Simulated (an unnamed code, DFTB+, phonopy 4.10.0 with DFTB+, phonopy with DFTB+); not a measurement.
# TiPbSe3 (Pm-3m): a ladder of cost for phonons, part 2 of 3

Wanted: phonons of TiPbSe3 (Pm-3m) from tight binding beside DFT.

unnamed code; DFT LDA, scalar-relativistic, plane waves, PAW (first level; the others are named where they enter).

So far. Step 2 (A probe with smearing): No gap opens on this mesh, so smearing is kept; the start stands at 34 GPa. Step 5 (Tight relaxation): The pressure is down to 0.004 GPa, small enough for phonons.

The structure was built from a prototype and need not be the compound's stable phase.

## Step 6: Linear response in the unnamed code

Linear response needs no supercell and no finite shift, so it serves as the reference.

input.yaml reads:

```yaml
crystal:
  lattice:
    - [4.8848117869, 0.0, 0.0]
    - [0.0, 4.8848117869, 0.0]
    - [0.0, 0.0, 4.8848117869]
  atoms:
    - { symbol: Ti, position: [0.5, 0.5, 0.5] }
    - { symbol: Pb, position: [0.0, 0.0, 0.0] }
    - { symbol: Se, position: [0.0, 0.5, 0.5] }
    - { symbol: Se, position: [0.5, 0.0, 0.5] }
    - { symbol: Se, position: [0.5, 0.5, 0.0] }
kpoints:
  mp_grid: { grid: [6, 6, 6] }
hamiltonian:
  xc: lda
scf:
  occupations: { method: methfessel_paxton, width: 0.15 }
output:
  eigenvalues: true
phonons:
  method: dfpt
  qmesh: [2, 2, 2]
  temperatures: { t_max: 1000, t_step: 50 }
  qpath:
    path:
      - [[0.0, 0.0, 0.0], [0.0, 0.5, 0.0], [0.5, 0.5, 0.0], [0.0, 0.0, 0.0], [0.5, 0.5, 0.5], [0.0, 0.5, 0.0]]
      - [[0.5, 0.5, 0.5], [0.5, 0.5, 0.0]]
    npoints: 12
```

Run with:

```
> dft run input.yaml --threads 2 --pin off --max-ram 5120MiB --backend cpu --events-out ev --progress --plain --runs-dir out
```

Numbers of over 12 decimals in the logs are rounded to 6 here.

The program printed:

```text
[...]
Crystal: 5 atoms, lattice volume = 116.558 Å³
Basis set: ecut = 420 eV, 2301 PW (Γ), exchange–correlation on 72×72×72 points (8 copies of the dense FFT grid, shifted against one another)
Bands: 45, of which v1, the nominal top of the filled ones, is band 37 counted from 1 (36 counted from 0)
Symmetry: 48 space group operations
k-points: 20 of 216
[...]
SCF iter   1: F=—  HF=-30205.411247 eV  |F-HF|=—  |Δ(HF+E_count)|=         —  Δρ=6.10e-3  dr2=3.30e-2  ethr=1.77e-3  ⟨swp⟩=6.8  Hψ=3320  notcnv=0
[...]
SCF iter   9: F=-30205.404188 eV  HF=-30205.404188 eV  |F-HF|=0.00e0  |Δ(HF+E_count)|=  1.82e-11  S|Δr|=    0.00e0  Δρ=9.07e-8  dr2=9.34e-12  ethr=1.00e-12  ⟨swp⟩=8.7  Hψ=5100  notcnv=0
SCF 1 converged in 9 iterations: F = -30205.404188 eV  dr2 = 9.34e-12
[...]
SCF iter   4: F=-30205.404188 eV  HF=-30205.404188 eV  |F-HF|=0.00e0  |Δ(HF+E_count)|=  7.28e-12  S|Δr|=    0.00e0  Δρ=9.28e-8  dr2=9.04e-12  ethr=1.00e-12  ⟨swp⟩=2.1  Hψ=2094  notcnv=0
SCF 2 converged in 4 iterations: F = -30205.404188 eV  dr2 = 9.04e-12
[...]
phonons: the bands overlap, so this run is a metal and interpolates without the dipole-dipole term. If the crystal is really an insulator or semiconductor, its LO-TO splitting is missing
NSCF: frozen V_eff on 20 k-points
[...]
DFPT response loops at q = (0, 0, 0) (fractional): preconditioner auto → Kerker (q_TF=auto, 2.529 Å⁻¹) (partly filled bands, converged f_vac=0.005); β = 1.00, the filter's whole step (`scf.mixing.beta` (0.50) is not read by the response loops under this deck's `scf.mixing.preconditioner`; to damp them name `kerker` or `kerker_dos`, under which they read `scf.mixing.beta`, and type it under 1.00, their step now; both keys bind the ground state too); Broyden in place of MSR1
[...]
SCF converged after 9 iterations
[...]
Free energy (F): -30205.404188 eV
[...]
Internal energy: -30205.410520 eV  (E = F + TS)
E sigma→0 (E₀):  -30205.405771 eV
Entropy (-TS):   0.006332 eV (1.266 meV/atom)
Fermi energy:    10.098805 eV
[...]
--- Band table (eV; the first three rows and the last of 20) ---
  k-point 0: bands = [... 33 lower, 8.7002, 9.2640, 9.2640, 9.2640, 9.6856, 9.6856, 9.6856, 11.1599, ... 4 higher]
  k-point 1: bands = [... 33 lower, 8.5199, 8.6072, 9.1570, 9.1570, 9.6949, 10.3866, 10.3866, 11.1705, ... 4 higher]
  k-point 2: bands = [... 33 lower, 8.2082, 8.2700, 9.3161, 9.3161, 9.7137, 10.9348, 10.9984, 10.9984, ... 4 higher]
  k-point 19: bands = [... 33 lower, 6.3342, 10.3714, 10.3714, 10.3714, 10.9260, 10.9260, 10.9260, 14.3546, ... 4 higher]
--- Phonons (Γ-DFPT): 4 representative perturbations + reference (Σ response iterations 12) ---
  ASR residual: 2.882e-5 → 0.000e0 eV/Å²; symmetrization residual: 7.943e-6 eV/Å²
  ASR residual per site (eV/Å²): 2.88e-5 1.52e-5 1.40e-5 1.40e-5 1.40e-5
  Γ frequencies (cm⁻¹): -81.95 -81.95 -81.95 -57.50 -57.50 -57.50 -13.74 -13.74 -13.74 0.00 0.00 0.00 269.73 269.73 269.73
--- Phonons (arbitrary-q DFPT): 4 irreducible q on the 2×2×2 mesh ---
  q = [0.0000, 0.0000, 0.0000] (star 1, of the zone-centre solve; hermiticity 1.26e-6, symmetrization 5.94e-12): -81.95 -81.95 -81.95 -57.50 -57.50 -57.50 -13.74 -13.74 -13.74 -0.00 -0.00 0.00 269.73 269.73 269.73
  q = [0.0000, 0.0000, -0.5000] (star 3, 9 solved perturbations in 504 linear systems a pass and spin channel, the states on 64 of 216 k-point pairs; hermiticity 7.75e-7, symmetrization 3.34e-12): -58.11 -58.11 -49.00 -49.00 -45.67 -45.67 -27.03 34.77 62.77 62.77 81.61 234.77 248.97 267.50 267.50
[...]
sum rule: each row above includes the acoustic sum rule's correction from the zone centre's row sums; it moved no ω² by more than (0.40 cm⁻¹)²
  mesh force constants: q→R imaginary residual 6.24e-18; ASR residual 2.882e-5 → 0.000e0 eV/Å²; symmetrization residual 2.309e-14 eV/Å²
  interpolated dispersion: 74 rows × 15 modes
  density of states and harmonic sums: on the 14×14×14 q-mesh, interpolated from the force constants of a 2×2×2 supercell (no non-analytic term)
  largest difference from the sums on the solved wave vectors: F 1.24e-1 eV, S 1.74e-4 and C_V 5.01e-5 eV/K
  zero-point energy: 0.084641 eV/cell   skipped modes (ω ≤ 0): 748, of them read as no rigid motion or as one in doubt: 745 (6.169e0 modes/cell left out, lowest -124.34 cm⁻¹)   left out of the sums: 4.11e-1 of the cell's modes: C_V's classical limit lies that fraction below 3 k_B per atom; for a crystal, a wire or a layer, F and S can be off by more, and a phonons.interpolated_qmesh denser along its periods is the remedy for the sampling
```

Wall time 4.8 min (2 threads of Intel Xeon Platinum 8488C (Sapphire Rapids), shared host); peak memory 1.2 GiB; 9.5 min of CPU time.

Worked out from the results:

```yaml
sum_rule_residual_before_enforcement: 2.88e-5 eV/Å²
lowest_frequency_on_the_path: -124.3 cm⁻¹
share_of_modes_beyond_3i_cm_minus1_on_the_dense_interpolated_mesh: 0.4164
highest_optical_zone_centre_mode_no_lo_to_term: 269.7 cm⁻¹
lowest_optical_zone_centre_mode: -81.95 cm⁻¹
lowest_mode_on_the_q_mesh_acoustic_ones_at_the_zone_centre_apart: -124.3 cm⁻¹
```

Frequencies (cm⁻¹) at each irreducible wavevector; negative means imaginary. Frequencies by wavevector:

```csv
q (fractions),star,mode 1,mode 2,mode 3,mode 4,mode 13,mode 14,mode 15
0 0 0,1,-81.95,-81.95,-81.95,-57.5,269.7,269.7,269.7
0 0 -0.5,3,-58.11,-58.11,-49,-49,249,267.5,267.5
0 -0.5 -0.5,3,-124.3,-68.07,-68.07,-63.65,225.3,262.8,263.2
-0.5 -0.5 -0.5,1,-117.8,-117.8,-117.8,-56.52,225.9,225.9,278.4
```

No LO-TO term; unit eigenvectors of the mass-weighted matrix. Modes at Γ, with each element's share of the kinetic energy (negative means imaginary):

```csv
mode,frequency (cm⁻¹),symmetry,Ti %,Pb %,Se %
1,-81.9,T1u,0,47,53
2,-81.9,T1u,0,47,53
3,-81.9,T1u,0,47,53
4,-57.5,T2u,0,0,100
5,-57.5,T2u,0,0,100
6,-57.5,T2u,0,0,100
7,-13.7,T1u,55,11,34
8,-13.7,T1u,55,11,34
9,-13.7,T1u,55,11,34
10,0.0,T1u,10,42,48
11,0.0,T1u,10,42,48
12,0.0,T1u,10,42,48
13,269.7,T1u,35,0,65
14,269.7,T1u,35,0,65
15,269.7,T1u,35,0,65
```

Displacements in mode 3 (-81.9 cm⁻¹), the largest set to 1:
```
Ti1  0.00  0.00  0.17
Pb2  0.00 -0.01  0.84
Se3  0.00  0.01 -1.00
Se4  0.00  0.00 -1.00
Se5  0.00  0.01 -0.30
```

Displacements in mode 14 (269.7 cm⁻¹), the largest set to 1:
```
Ti1  0.00  0.00 -0.98
Pb2  0.00  0.00  0.00
Se3  0.00  0.00 -0.20
Se4  0.00  0.00 -0.20
Se5  0.00  0.00  1.00
```

The lowest mode on the 2×2×2 mesh, acoustic ones at Γ apart, is imaginary, 124i cm⁻¹.

## Step 7: Displaced cells, DFTB+ GFN1-xTB

Moving one atom of a 2×2×2 supercell by 0.01 Å and reading all forces gives a row of force constants; symmetry keeps the number of cells small. Extended tight binding keeps a minimal basis and fitted matrix elements, to save cost against DFT; its parameters were fitted to molecules.

This step: GFN1-xTB tight binding, periodic (DFTB+ 25.1).

forces.py reads:

```python
import os
import numpy as np
from ase.io import read, write
from ase.units import Rydberg
from ase.calculators.dftb import Dftb
from glob import glob

def calculator(label):
    return Dftb(label=label, directory=label, kpts={'size': (3, 3, 3), 'gamma': True}, Hamiltonian_='xTB', Hamiltonian_Method='GFN1-xTB', Hamiltonian_SCCTolerance=1e-8, Hamiltonian_MaxSCCIterations=200, Hamiltonian_Filling='Fermi { Temperature [K] = 1160 }', Hamiltonian_Mixer='Broyden { MixingParameter = 0.1 }')

forces = []
for name in sorted(glob('POSCAR-*')):
    atoms = read(name, format='vasp')
    atoms.calc = calculator(name.replace('POSCAR', 'disp'))
    forces.append(atoms.get_forces())
    print(name, 'energy', round(atoms.get_potential_energy(), 6), 'eV  largest force', round(float(abs(forces[-1]).max()), 5), 'eV/A', flush=True)
np.save('forces.npy', np.array(forces))
```

POSCAR reads:

```
Ti Pb Se
 1.0000000000000000
     4.8848117869000003    0.0000000000000000    0.0000000000000000
     0.0000000000000000    4.8848117869000003    0.0000000000000000
     0.0000000000000000    0.0000000000000000    4.8848117869000003
 Ti  Pb  Se 
   1   1   3
Direct
  0.5000000000000000  0.5000000000000000  0.5000000000000000
  0.0000000000000000  0.0000000000000000  0.0000000000000000
  0.0000000000000000  0.5000000000000000  0.5000000000000000
  0.5000000000000000  0.0000000000000000  0.5000000000000000
  0.5000000000000000  0.5000000000000000  0.0000000000000000
```

displace.py reads:

```python
import phonopy
from phonopy.interface.calculator import read_crystal_structure, write_supercells_with_displacements
cell, info = read_crystal_structure('POSCAR', interface_mode='vasp')
ph = phonopy.Phonopy(cell, supercell_matrix=[2, 2, 2], primitive_matrix='P')
ph.generate_displacements(distance=0.01)
write_supercells_with_displacements('vasp', ph.supercell, ph.supercells_with_displacements)
ph.save('phonopy_disp.yaml')
print(len(ph.supercells_with_displacements), 'displaced supercells of', len(ph.supercell), 'atoms')
```

Run with:

```
> python displace.py
> OMP_NUM_THREADS=2 python forces.py
```

The program printed:

```text
POSCAR-001 energy -2877.097818 eV  largest force 0.0685 eV/A
POSCAR-002 energy -2877.098088 eV  largest force 0.05661 eV/A
POSCAR-003 energy -2877.097838 eV  largest force 0.09395 eV/A
```

The largest force components lie between 0.057 and 0.094 eV/Å.

## Step 8: Force constants by phonopy, DFTB+ GFN1-xTB

Forces over shifts give the constants, symmetry fills in the rest, and the drift of the forces is removed so that the acoustic modes vanish at Γ. Only wavevectors that fit the supercell are exact.

phonons.py reads:

```python
import numpy as np
import phonopy

ph = phonopy.load('phonopy_disp.yaml', produce_fc=False, is_nac=False)
f = np.load('forces.npy')
ph.forces = f - f.mean(axis=1, keepdims=True)
ph.produce_force_constants()
ph.symmetrize_force_constants()
ph.run_mesh([2, 2, 2], is_gamma_center=True)
m = ph.get_mesh_dict()
for q, w, x in zip(m['qpoints'], m['weights'], m['frequencies']):
    print('q', np.round(q, 4), 'weight', w, 'THz', np.round(x, 3))
ph.run_mesh([15, 15, 15], is_gamma_center=True)
ph.run_thermal_properties(temperatures=[100, 300], cutoff_frequency=0.05)
for t, F, S, C in zip(*ph.thermal_properties.thermal_properties):
    print(f'T {t:.0f} K  F {F:.3f} kJ/mol  S {S:.3f} J/K/mol  Cv {C:.3f} J/K/mol')
```

Run with:

```
> python phonons.py
```

The program printed:

```text
<dir> DeprecationWarning: get_mesh_dict() is deprecated. Use the mesh property to access the Mesh result object; its qpoints, weights, frequencies, eigenvectors, and group_velocities attributes replace the dict keys.
  m = ph.get_mesh_dict()
q [0. 0. 0.] weight 1 THz [-4.444 -4.444 -4.444 -3.016 -3.016 -3.016 -0.    -0.    -0.     1.473
  1.473  1.473  7.596  7.596  7.596]
q [-0.5  0.   0. ] weight 3 THz [-3.479 -3.479 -2.457 -2.457 -2.083  1.28   1.28   1.768  1.768  3.119
  3.706  6.844  7.338  7.603  7.603]
q [-0.5 -0.5  0. ] weight 3 THz [-3.938 -2.97  -2.97  -2.06  -1.104 -1.104  2.175  3.246  3.246  4.726
  5.307  7.075  7.075  7.579  7.58 ]
q [-0.5 -0.5 -0.5] weight 1 THz [-4.038 -4.038 -4.038 -1.567 -1.567 -1.567  4.034  4.034  4.034  5.044
  5.044  7.263  7.263  7.263  8.247]
T 100 K  F 7.009 kJ/mol  S 45.276 J/K/mol  Cv 51.668 J/K/mol
T 300 K  F -10.165 kJ/mol  S 117.463 J/K/mol  Cv 74.563 J/K/mol
```

Worked out from the results:

```
share of modes beyond 3i cm⁻¹ on the dense interpolated mesh       : 0.3677
lowest frequency on the path                                       : -148.2 cm⁻¹
highest optical zone-centre mode (no LO-TO term)                   : 253.4 cm⁻¹
lowest optical zone-centre mode                                    : -148.2 cm⁻¹
lowest mode on the q mesh (acoustic ones at the zone centre apart) : -148.2 cm⁻¹
```

No LO-TO term; unit eigenvectors of the mass-weighted matrix. Modes at Γ, with each element's share of the kinetic energy (negative means imaginary):

```csv
mode,frequency (cm⁻¹),symmetry,Ti %,Pb %,Se %
1,-148.2,T1u,5,37,58
2,-148.2,T1u,5,37,58
3,-148.2,T1u,5,37,58
4,-100.6,T2u,0,0,100
5,-100.6,T2u,0,0,100
6,-100.6,T2u,0,0,100
7,0.0,T1u,10,42,48
8,0.0,T1u,10,42,48
9,0.0,T1u,10,42,48
10,49.1,T1u,57,21,22
11,49.1,T1u,57,21,22
12,49.1,T1u,57,21,22
13,253.4,T1u,28,0,72
14,253.4,T1u,28,0,72
15,253.4,T1u,28,0,72
```

Displacements in mode 1 (-148.2 cm⁻¹), the largest set to 1:
```
Ti1 -0.01 -0.10  0.54
Pb2 -0.01 -0.13  0.71
Se3  0.00  0.19 -1.00
Se4  0.02  0.03 -1.00
Se5  0.02  0.19 -0.18
```

Displacements in mode 6 (-100.6 cm⁻¹), the largest set to 1:
```
Ti1  0.00  0.00  0.00
Pb2  0.00  0.00  0.00
Se3  0.00 -0.09  1.00
Se4 -0.04  0.00 -1.00
Se5  0.04  0.09  0.00
```

Frequencies (cm⁻¹) at each irreducible wavevector; negative means imaginary. Frequencies by wavevector:

```csv
q (fractions),star,mode 1,mode 2,mode 3,mode 4,mode 13,mode 14,mode 15
0 0 0,1,-148.2,-148.2,-148.2,-100.6,253.4,253.4,253.4
-0.5 0 0,3,-116,-116,-81.95,-81.95,244.8,253.6,253.6
-0.5 -0.5 0,3,-131.3,-99.06,-99.06,-68.73,236,252.8,252.8
-0.5 -0.5 -0.5,1,-134.7,-134.7,-134.7,-52.26,242.3,242.3,275.1
```

Phonopy, no LO-TO term. The phonon branches at the labelled points (cm⁻¹):

```csv
point,branch 1,branch 2,branch 3,branch 4,branch 12,branch 13,branch 14,branch 15
Γ,-148,-148,-148,-101,49,253,253,253
halfway,-134,-134,-90,-90,158,253,254,254
X,-116,-116,-82,-82,228,245,254,254
halfway,-122,-100,-91,-88,216,240,253,260
M,-131,-99,-99,-69,236,236,253,253
halfway,-120,-120,-103,-77,162,242,253,262
Γ,-148,-148,-148,-101,49,253,253,253
halfway,-118,-111,-111,-73,170,242,242,272
R,-135,-135,-135,-52,242,242,242,275
halfway,-126,-111,-105,-73,212,239,241,273
X,-116,-116,-82,-82,228,245,254,254
jump to R,-135,-135,-135,-52,242,242,242,275
halfway,-133,-117,-117,-54,229,239,239,274
M,-131,-99,-99,-69,236,236,253,253
```

The phonon density of states has structure finer than the step of the table below, so its rows give means over 20 cm⁻¹, whole bins alone (the curve runs from -158 to 296 cm⁻¹). Peaks (cm⁻¹: height): Pb -106.9: 0.0152, -78.3: 0.0221, -58.4: 0.0174, -41.2: 0.00883, -7.0: 0.00751, 21.5: 0.0131, 104.3: 0.0213; Se -121.1: 0.0667, -104.0: 0.0618, -78.3: 0.0619, 124.3: 0.0427, 169.9: 0.0292, 215.6: 0.0162, 252.7: 0.0559; Ti 78.6: 0.0187, 124.3: 0.0177, 238.4: 0.0854.

Phonopy on the run's constants, 11x11x11 mesh, Gaussian sigma 3.2 cm-1. Table of phonon density of states by wavenumber; means over each step; values in 1/cm⁻¹/cell:

```csv
wavenumber (cm⁻¹),Pb,Se,Ti
-140,0.00335,0.0140,2.8e-4
-120,0.0118,0.0587,3.5e-4
-100,0.0129,0.0518,3.1e-4
-80,0.0168,0.0458,3.1e-4
-60,0.0142,0.0226,2.7e-4
-40,0.00597,0.00553,7.0e-5
-20,0.00478,0.00247,7.4e-5
0,0.00444,0.00199,1.2e-4
20,0.0114,0.00686,3.7e-4
40,0.00774,0.00856,9.3e-4
60,0.00568,0.0107,0.0101
80,0.00955,0.0180,0.0153
100,0.0182,0.0207,0.00480
120,0.0147,0.0348,0.0115
140,0.00509,0.0212,0.00442
160,0.00191,0.0187,0.00943
180,3.8e-4,0.00979,0.00317
200,2.1e-4,0.00698,0.00765
220,2.4e-4,0.0106,0.00944
240,5.8e-4,0.0267,0.0519
260,7.7e-5,0.0419,0.0168
280,2.3e-5,0.0114,0.00261
```

The thermal lines of the log leave the imaginary modes out and are not taken as results.

The highest mode goes from 286 cm⁻¹ in the first level to 277 cm⁻¹ in the same cell, which was relaxed with LDA and not with GFN1-xTB.

## Step 9: Side by side: unnamed-code LDA and DFTB+ GFN1-xTB

Modes are matched by rank at each shared wavevector, so modes of unlike symmetry can be paired where their order differs.

Worked out from the results:

| Property | Result |
| --- | --- |
| root-mean-square difference | 37.67 cm⁻¹ |
| largest difference | 88.87 cm⁻¹ |
| root-mean-square difference on the path | 31.8 cm⁻¹ |
| largest difference on the path | 102 cm⁻¹ |

The 12 of 57 modes that differ most. Frequencies side by side:

```csv
q (reciprocal lattice),mode,unnamed-code LDA (cm⁻¹),DFTB+ GFN1-xTB (cm⁻¹)
0 0 0,1,-81.95,-148.2
0 0 0,2,-81.95,-148.2
0 0 0,3,-81.95,-148.2
0 0 0,7,-13.74,49.15
0 0 0,8,-13.74,49.15
0 0 0,9,-13.74,49.15
0 0 -0.5,1,-58.11,-116
0 0 -0.5,2,-58.11,-116
0 0 -0.5,6,-45.67,42.71
0 0 -0.5,7,-27.03,42.71
0 -0.5 -0.5,6,52.04,-36.83
0 -0.5 -0.5,8,57.66,108.3
```

Lines: unnamed-code LDA. Phonon branches along the path, in cm⁻¹:

```csv
point,branch 1,branch 2,branch 3,branch 4,branch 12,branch 13,branch 14,branch 15
Γ,-82,-82,-82,-58,0,270,270,270
halfway,-72,-72,-45,-45,151,268,269,269
X,-58,-58,-49,-49,235,249,268,268
halfway,-99,-61,-56,-56,224,230,265,273
M,-124,-68,-68,-64,225,225,263,263
halfway,-86,-62,-62,-50,153,252,267,276
Γ,-82,-82,-82,-58,0,270,270,270
halfway,-87,-81,-81,-52,156,248,248,285
R,-118,-118,-118,-56,226,226,226,278
halfway,-100,-91,-79,-56,211,228,244,284
X,-58,-58,-49,-49,235,249,268,268
R,-118,-118,-118,-56,226,226,226,278
halfway,-121,-93,-93,-57,225,226,226,282
M,-124,-68,-68,-64,225,225,263,263
```

The same for DFTB+ GFN1-xTB:

```csv
point,branch 1,branch 2,branch 3,branch 4,branch 12,branch 13,branch 14,branch 15
Γ,-148,-148,-148,-101,49,253,253,253
X,-116,-116,-82,-82,228,245,254,254
M,-131,-99,-99,-69,236,236,253,253
Γ,-148,-148,-148,-101,49,253,253,253
R,-135,-135,-135,-52,242,242,242,275
X,-116,-116,-82,-82,228,245,254,254
R,-135,-135,-135,-52,242,242,242,275
M,-131,-99,-99,-69,236,236,253,253
```

Differences on the mesh leave out the acoustic modes at Γ and count each listed wavevector once.

The largest difference on the solved modes is 88.9 cm⁻¹, 31 % of the first level's highest frequency, between 52 and 37i cm⁻¹ as paired by rank.

## Step 10: The level's own cell, DFTB+ GFN1-xTB

A level has its own equilibrium cell, which is sought here. 

relax.py reads:

```python
import os
import numpy as np
from ase.io import read, write
from ase.units import Rydberg
from ase.calculators.dftb import Dftb
from ase.constraints import FixSymmetry
from ase.optimize import BFGS
from ase.filters import FrechetCellFilter

def calculator(label):
    return Dftb(label=label, directory=label, kpts={'size': (6, 6, 6), 'gamma': True}, Hamiltonian_='xTB', Hamiltonian_Method='GFN1-xTB', Hamiltonian_SCCTolerance=1e-8, Hamiltonian_MaxSCCIterations=200, Hamiltonian_Filling='Fermi { Temperature [K] = 1160 }', Hamiltonian_Mixer='Broyden { MixingParameter = 0.1 }')

atoms = read('POSCAR')
atoms.set_constraint(FixSymmetry(atoms))
atoms.calc = calculator('relax')
opt = BFGS(FrechetCellFilter(atoms), trajectory='relax.traj')
if not opt.run(fmax=0.002, steps=60):
    raise RuntimeError('relaxation not converged')
print('cell', atoms.cell.cellpar().round(4), 'volume per atom', round(atoms.get_volume() / len(atoms), 4))
atoms.set_constraint()
if not os.environ.get('OMPI_COMM_WORLD_RANK', '0').strip('0'):
    write('POSCAR_relaxed', atoms, format='vasp', direct=True, parallel=False)
```

POSCAR is that of step 7.

Run with:

```
> OMP_NUM_THREADS=2 python relax.py
```

The program printed:

```text
[clock times left out]
Step          Energy          fmax
BFGS:    0     -359.637268        1.059713
BFGS:    1     -359.681975        0.842019
BFGS:    2     -359.787344        0.429809
BFGS:    3     -359.822322        0.001880
cell [ 4.7549  4.7549  4.7549 90.     90.     90.    ] volume per atom 21.5011
```

Step by step:

```csv
step,energy less that of the first step (eV),volume (Å³)
1,0.0000,116.56
2,-0.0447,115.50
3,-0.1501,111.52
4,-0.1851,107.51
```

```csv
"conventional cell, symmetrised",before,after,change
a (Å),4.885,4.755,-2.7 %
b (Å),4.885,4.755,-2.7 %
c (Å),4.885,4.755,-2.7 %
volume (Å³/atom),23.31,21.50,-7.8 %
```

Final coordinates:

```xyz
5
Lattice="4.7549 0.0000 0.0000 0.0000 4.7549 0.0000 0.0000 0.0000 4.7549" Properties=species:S:1:pos:R:3 pbc="T T T"
Ti    2.3775    2.3775    2.3775
Pb    0.0000    0.0000    0.0000
Se    0.0000    2.3775    2.3775
Se    2.3775    0.0000    2.3775
Se    2.3775    2.3775    0.0000
```

Worked out from the results:

| Quantity | Value |
| --- | --- |
| volume per atom | 21.50 Å³ |

Its volume is 7.8 % below that of the first level.

## Step 11: Displaced cells, DFTB+ GFN1-xTB (own cell)

forces.py is that of step 7.

POSCAR reads:

```
Ti Pb Se
 1.0000000000000000
     4.7549251000000003    0.0000000000000000    0.0000000000000000
     0.0000000000000000    4.7549251000000003    0.0000000000000000
     0.0000000000000000    0.0000000000000000    4.7549251000000003
 Ti  Pb  Se 
   1   1   3
Direct
  0.5000000000000000  0.5000000000000000  0.5000000000000000
  0.0000000000000000  0.0000000000000000  0.0000000000000000
  0.0000000000000000  0.5000000000000000  0.5000000000000000
  0.5000000000000000  0.0000000000000000  0.5000000000000000
  0.5000000000000000  0.5000000000000000  0.0000000000000000
```

displace.py is that of step 7.

Run with:

```
> python displace.py
> OMP_NUM_THREADS=2 python forces.py
```

The program printed:

```text
POSCAR-001 energy -2878.578154 eV  largest force 0.09225 eV/A
POSCAR-002 energy -2878.57877 eV  largest force 0.03917 eV/A
POSCAR-003 energy -2878.578147 eV  largest force 0.13215 eV/A
```

The largest force components lie between 0.039 and 0.13 eV/Å.

[end of part 2 of 3]

[Host names and launcher messages were left out of these logs when they were recorded.]

[Logs are printed without paths, hosts, clocks, repeated set-up lines and the standing remarks that a program may print on its own settings, such as how far it seeks lower states.]

[Hosts, paths, dates, database ids (printed as entryN), source tags and the programs' standing remarks are cut or masked in the printed files.]
